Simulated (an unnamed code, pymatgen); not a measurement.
## What cell gives these lines?

Radiation: Cu Kα1 X-rays, λ = 1.54056 Å. One phase. Its formula is NiBiAs.

Simulated with pymatgen: kinematic powder X-ray diffraction, neutral independent atoms without anomalous dispersion, Lorentz-polarisation factor of an unpolarised beam without monochromator; isotropic B of 0.2 Å² (Bi), 0.2 Å² (As) and 0.23 Å² (Ni). Listed are all lines between 0° and 80°.

```csv
2θ (°),I
21.307,2.3
25.624,23.0
33.561,100.0
43.399,12.8
45.174,34.2
50.461,1.9
51.080,7.6
52.655,3.5
57.435,21.2
64.435,23.1
67.368,0.2
70.538,3.0
71.847,2.9
73.354,10.2
75.924,18.6
```

Q: What are the crystal system, the lattice parameters and the possible space groups?

The lines index on hexagonal axes, where 1/d² = 4(h² + hk + k²)/(3a²) + l²/c². Least squares over the listed lines gives 4/(3a²) = 0.082878 and 1/c² = 0.057602 Å⁻².

| 2θ (°) | 1/d² obs | hkl | 1/d² calc |
| --- | --- | --- | --- |
| 21.307 | 0.05760 | 001 | 0.05760 |
| 25.624 | 0.08288 | 100 | 0.08288 |
| 33.561 | 0.14048 | 101 | 0.14048 |
| 43.399 | 0.23041 | 002 | 0.23041 |
| 45.174 | 0.24863 | 110 | 0.24863 |
| 50.461 | 0.30623 | 111 | 0.30624 |
| 51.080 | 0.31329 | 102 | 0.31329 |
| 52.655 | 0.33151 | 200 | 0.33151 |
| 57.435 | 0.38911 | 201 | 0.38911 |
| 64.435 | 0.47905 | 112 | 0.47904 |
| 67.368 | 0.51842 | 003 | 0.51842 |
| 70.538 | 0.56193 | 202 | 0.56192 |
| 71.847 | 0.58015 | 210 | 0.58015 |
| 73.354 | 0.60130 | 103 | 0.60130 |
| 75.924 | 0.63775 | 211 | 0.63775 |

Cell: a = 4.0110 Å, c = 4.1666 Å; volume 58.1 Å³.

In the true structure no condition holds for general hkl: the lattice is primitive. The space group sets no further condition on zones or rows. Absences alone leave P3, P-3, P312, P321, P3m1, P31m, P-31m, P-3m1, P6, P-6, P6/m, P622, P6mm, P-6m2, P-62m and P6/mmm; intensities must choose among them.

In the model, 1 formula unit of NiBiAs fills the cell, 19.4 Å³ a site, density 9.80 g/cm³.

Structure used (NiBiAs, P-6m2 (no. 187)):

| site | atom | x | y | z |
| --- | --- | --- | --- | --- |
| 1f | Bi | 2/3 | 1/3 | 1/2 |
| 1a | As | 0 | 0 | 0 |
| 1c | Ni | 1/3 | 2/3 | 0 |

A made-up structure: cell and coordinates come from a PBEsol relaxation of a made-up starting structure.

What the underlying runs cost (NiBiAs), all on 4 threads of Arm Neoverse V1, shared host:

| program | run | level | atoms | k-mesh | cutoff | wall time |
| --- | --- | --- | --- | --- | --- | --- |
| pymatgen | X-ray powder pattern | – | – | – | – | 1.4 s |
| unnamed code | cell relaxation | PBEsol, spin-polarised | 3 | 8×8×7 | 420 eV | 34 s |

[Logs are printed without paths, hosts, clocks, repeated set-up lines and the standing remarks that a program may print on its own settings, such as how far it seeks lower states.]

[A formula made up here can match a known compound.]
